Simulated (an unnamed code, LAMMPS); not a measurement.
# Amorphous Cd12Hg24S36 (72 atoms) in motion, part 2 of 3

Wanted: a short trajectory of amorphous Cd12Hg24S36 (72 atoms) with its pair distributions.

unnamed code; Kohn-Sham DFT, revPBE, PAW (set soft_2), plane waves.

The cell: 12 Cd, 24 Hg and 36 S. The quench rate of 300 K/ps is orders of magnitude faster than experiment. The starting topology of bonds comes from the classical model. Sampling is at Γ alone, for a cell whose shortest periodic width is 12 Å. No spin–orbit coupling is included.

So far: Set-up; How the cell was made; Dynamics started at 300 K.

## (3) Dynamics started at 300 K (continued)

Rows from the run:

| time (fs) | T (K) | potential (meV/atom) | conserved (meV/atom) |
| --- | --- | --- | --- |
| 0.0 | 300 | 0.0 | 0.00 |
| 6.0 | 316 | -2.1 | 0.00 |
| 12.0 | 340 | -5.1 | -0.01 |
| 18.0 | 369 | -8.9 | -0.01 |
| 22.0 | 390 | -11.7 | -0.01 |
| 28.0 | 426 | -16.5 | 0.00 |
| 34.0 | 467 | -22.2 | 0.00 |
| 40.0 | 516 | -29.1 | 0.00 |
| 46.0 | 574 | -37.8 | 0.00 |
| 52.0 | 641 | -48.1 | -0.01 |
| 58.0 | 703 | -58.8 | -0.06 |
| 64.0 | 722 | -64.8 | -0.14 |
| 68.0 | 687 | -62.8 | -0.14 |
| 74.0 | 602 | -55.2 | -0.01 |
| 80.0 | 606 | -58.6 | -0.02 |
| 86.0 | 688 | -71.9 | -0.18 |

Mean square displacement from the first frame to the last: Cd 0.041 Å², Hg 0.028 Å², S 0.24 Å².

The mean square displacement by time lag:

| time lag (fs) | Cd (Å²) | Hg (Å²) | S (Å²) |
| --- | --- | --- | --- |
| 2.0 | 3.0e-5 | 1.8e-5 | 2.1e-4 |
| 4.0 | 1.2e-4 | 7.3e-5 | 8.5e-4 |
| 6.0 | 2.7e-4 | 1.6e-4 | 0.00191 |
| 8.0 | 4.7e-4 | 2.9e-4 | 0.00340 |
| 10.0 | 7.4e-4 | 4.6e-4 | 0.00531 |
| 12.0 | 0.00106 | 6.5e-4 | 0.00764 |
| 14.0 | 0.00143 | 8.9e-4 | 0.0104 |
| 16.0 | 0.00187 | 0.00116 | 0.0135 |
| 18.0 | 0.00235 | 0.00146 | 0.0171 |
| 20.0 | 0.00289 | 0.00180 | 0.0211 |
| 22.0 | 0.00347 | 0.00217 | 0.0254 |
| 24.0 | 0.00411 | 0.00257 | 0.0301 |
| 26.0 | 0.00480 | 0.00301 | 0.0352 |
| 28.0 | 0.00553 | 0.00348 | 0.0406 |
| 30.0 | 0.00631 | 0.00398 | 0.0463 |
| 32.0 | 0.00713 | 0.00452 | 0.0523 |
| 34.0 | 0.00800 | 0.00508 | 0.0585 |
| 36.0 | 0.00890 | 0.00568 | 0.0651 |
| 38.0 | 0.00985 | 0.00630 | 0.0719 |
| 40.0 | 0.0108 | 0.00696 | 0.0789 |
| 42.0 | 0.0119 | 0.00764 | 0.0861 |
| 44.0 | 0.0129 | 0.00835 | 0.0935 |

Over the second half of 86 fs the temperature averages 647 K with swings of 51 K r.m.s. The conserved energy stays within 0.19 meV/atom, peak to peak. From first frame to last S has the largest mean square displacement, 0.24 Å² at the end; the farthest move is 0.91 Å. The mean temperature of 647 K lies well off the 300 K of the input, so the thermostat hasn't yet brought the run to equilibrium. The count of bonds goes from 122 in the first frame to 122 in the last, by one set of cutoffs: 6 pairs passed out of them and 6 came within. The run spans 0.09 ps, too short for its means to be equilibrium values.

## (4) Local order late in the run

The g(r) is a mean over the second half; what follows it is taken at the last frame.

Density 6.45 g/cm³, 26.15 Å³ an atom.

Mean of 23 frames. Pair distribution functions g(r), in bins of 0.2 Å:

| r (Å) | total | S-S | S-Hg | S-Cd | Hg-Hg | Hg-Cd | Cd-Cd |
| --- | --- | --- | --- | --- | --- | --- | --- |
| 1.80 | 0.06 | 0.22 | 0.00 | 0.00 | 0.00 | 0.00 | 0.00 |
| 2.00 | 0.04 | 0.18 | 0.00 | 0.00 | 0.00 | 0.00 | 0.00 |
| 2.20 | 0.10 | 0.10 | 0.22 | 0.00 | 0.00 | 0.00 | 0.00 |
| 2.40 | 1.45 | 0.14 | 2.59 | 3.28 | 0.00 | 0.00 | 0.00 |
| 2.60 | 1.98 | 0.18 | 3.54 | 4.54 | 0.00 | 0.00 | 0.00 |
| 2.80 | 1.40 | 0.15 | 2.60 | 2.21 | 0.00 | 0.76 | 1.30 |
| 3.00 | 0.58 | 0.74 | 0.71 | 0.20 | 0.14 | 0.96 | 0.00 |
| 3.20 | 0.56 | 0.87 | 0.48 | 0.03 | 1.14 | 0.47 | 0.00 |
| 3.40 | 0.77 | 0.40 | 0.76 | 0.50 | 2.44 | 0.54 | 0.00 |
| 3.60 | 0.76 | 0.82 | 0.55 | 0.32 | 1.26 | 1.64 | 0.00 |
| 3.80 | 1.00 | 1.40 | 0.68 | 0.56 | 0.95 | 1.40 | 2.43 |
| 4.00 | 1.32 | 1.81 | 1.06 | 0.73 | 1.44 | 1.70 | 1.88 |
| 4.20 | 1.55 | 2.04 | 0.92 | 1.19 | 2.09 | 1.71 | 4.02 |
| 4.40 | 1.46 | 2.12 | 0.66 | 1.65 | 1.33 | 2.27 | 1.40 |
| 4.60 | 1.12 | 1.26 | 1.06 | 1.14 | 0.64 | 1.20 | 1.93 |
| 4.80 | 0.93 | 0.74 | 1.28 | 1.03 | 0.61 | 0.46 | 1.14 |
| 5.00 | 0.82 | 0.62 | 0.96 | 1.32 | 0.76 | 0.23 | 0.42 |
| 5.20 | 0.85 | 0.64 | 0.87 | 0.91 | 1.20 | 0.95 | 0.40 |
| 5.40 | 0.83 | 0.90 | 0.90 | 0.74 | 0.75 | 0.84 | 0.12 |
| 5.60 | 0.78 | 0.78 | 0.96 | 0.81 | 0.59 | 0.54 | 0.32 |
| 5.80 | 0.94 | 0.76 | 1.21 | 0.91 | 0.87 | 0.85 | 0.22 |
| 6.00 | 0.91 | 0.88 | 1.04 | 0.88 | 0.68 | 0.95 | 0.32 |

Bonds by pair of elements; cutoffs follow the first minimum of g(r), held within bounds set by covalent radii, and pairs that aren't listed don't count as bonded:

| pair A-B | cutoff (Å) | bonds | mean length (Å) | spread (Å) | shortest (Å) | B about A | A about B |
| --- | --- | --- | --- | --- | --- | --- | --- |
| S-S | 2.37 | 3 | 1.98 | 0.069 | 1.89 | 0.167 | 0.167 |
| S-Hg | 3.15 | 79 | 2.66 | 0.229 | 2.21 | 2.19 | 3.29 |
| S-Cd | 3.18 | 40 | 2.64 | 0.153 | 2.42 | 1.11 | 3.33 |

How many atoms have how many bonded neighbours:

| element | mean | 1 | 2 | 3 | 4 | 5 | 6 |
| --- | --- | --- | --- | --- | --- | --- | --- |
| Cd | 3.33 | 0 | 1 | 6 | 5 | 0 | 0 |
| Hg | 3.29 | 1 | 6 | 5 | 9 | 3 | 0 |
| S | 3.47 | 0 | 3 | 15 | 17 | 0 | 1 |

Bond angles, per cent of each kind in bins of 5°:

| angle (°) | S-Hg-S | Hg-S-Hg | Cd-S-Hg | S-Cd-S | Cd-S-Cd |
| --- | --- | --- | --- | --- | --- |
| 45–50 | 1.0 | 0.0 | 0.0 | 0.0 | 0.0 |
| 50–55 | 0.0 | 0.0 | 0.0 | 0.0 | 0.0 |
| 55–60 | 1.0 | 0.0 | 1.7 | 0.0 | 0.0 |
| 60–65 | 1.0 | 0.0 | 0.0 | 0.0 | 0.0 |
| 65–70 | 1.9 | 5.3 | 0.0 | 0.0 | 0.0 |
| 70–75 | 1.0 | 5.3 | 0.0 | 0.0 | 0.0 |
| 75–80 | 2.9 | 5.3 | 1.7 | 0.0 | 0.0 |
| 80–85 | 2.9 | 8.0 | 1.7 | 0.0 | 11.1 |
| 85–90 | 7.6 | 5.3 | 11.9 | 4.1 | 5.6 |
| 90–95 | 8.6 | 13.3 | 6.8 | 4.1 | 0.0 |
| 95–100 | 12.4 | 5.3 | 13.6 | 14.3 | 16.7 |
| 100–105 | 7.6 | 10.7 | 11.9 | 4.1 | 11.1 |
| 105–110 | 12.4 | 5.3 | 10.2 | 30.6 | 22.2 |
| 110–115 | 10.5 | 4.0 | 8.5 | 14.3 | 0.0 |
| 115–120 | 5.7 | 4.0 | 6.8 | 8.2 | 5.6 |
| 120–125 | 3.8 | 6.7 | 11.9 | 16.3 | 16.7 |
| 125–130 | 1.9 | 0.0 | 3.4 | 2.0 | 0.0 |
| 130–135 | 5.7 | 4.0 | 1.7 | 2.0 | 0.0 |
| 135–140 | 1.9 | 4.0 | 3.4 | 0.0 | 5.6 |
| 140–145 | 2.9 | 2.7 | 0.0 | 0.0 | 0.0 |
| 145–150 | 1.9 | 1.3 | 3.4 | 0.0 | 5.6 |
| 150–155 | 1.9 | 1.3 | 0.0 | 0.0 | 0.0 |
| 155–160 | 1.0 | 1.3 | 1.7 | 0.0 | 0.0 |
| 160–165 | 1.9 | 2.7 | 0.0 | 0.0 | 0.0 |
| 165–170 | 1.0 | 2.7 | 0.0 | 0.0 | 0.0 |
| 170–175 | 0.0 | 1.3 | 0.0 | 0.0 | 0.0 |

Bond angles (no mean is given where the spread exceeds 20°):

| angle | count | mean (°) | spread (°) |
| --- | --- | --- | --- |
| S-Hg-S | 105 | - | - |
| Hg-S-Hg | 75 | - | - |
| Cd-S-Hg | 59 | 108 | 17.9 |
| S-Cd-S | 49 | 109 | 10.6 |
| Cd-S-Cd | 18 | 109 | 17 |

Bond length by coordination (bonds to H left out):

| element | coordination | atoms | mean bond length (Å) |
| --- | --- | --- | --- |
| Cd | 2 | 1 | 2.78 |
| Cd | 3 | 6 | 2.63 |
| Cd | 4 | 5 | 2.62 |
| Hg | 1 | 1 | 2.99 |
| Hg | 2 | 6 | 2.56 |
| Hg | 3 | 5 | 2.56 |
| Hg | 4 | 9 | 2.66 |
| Hg | 5 | 3 | 2.81 |
| S | 2 | 3 | 2.46 |
| S | 3 | 15 | 2.54 |
| S | 4 | 17 | 2.67 |
| S | 6 | 1 | 2.80 |

Rings of the network by King's shortest-path rule, up to 12 atoms, one path for each pair of neighbours; H, halogens, alkali and alkaline-earth atoms are left out, and the last column divides by all other atoms, bonded or not:

| ring size (atoms) | rings | per network atom |
| --- | --- | --- |
| 4 | 10 | 0.139 |
| 5 | 4 | 0.056 |
| 6 | 26 | 0.361 |
| 7 | 7 | 0.097 |
| 8 | 40 | 0.556 |
| 9 | 3 | 0.042 |
| 10 | 14 | 0.194 |
| 12 | 1 | 0.014 |

By these cutoffs 50 % of Cd atoms have 3, 38 % of Hg atoms have 4 and 47 % of S atoms have 4 bonded neighbours. Rings of 8 atoms are the most common (38 % of those counted); sizes run from 4 to 12, where the search stops.

Wall times in the study that this comes from, which may hold more runs than are used here (CdHg2S3, 72 atoms), on shared hosts:

| program | run | level | k-mesh | cutoff | hardware | wall time |
| --- | --- | --- | --- | --- | --- | --- |
| unnamed code | dynamics of 43 steps | revPBE | 1×1×1 | 420 eV | 4 threads of Arm Neoverse V2 | 13 min |
| unnamed code | SCF and DOS | revPBE | 1×1×1 | 420 eV | 4 threads of Arm Neoverse V2 | 48 s |

(Continued in part 3 of 3.)

[Hosts, paths, dates, database ids (printed as entryN), source tags and the programs' standing remarks are cut or masked in the printed files.]
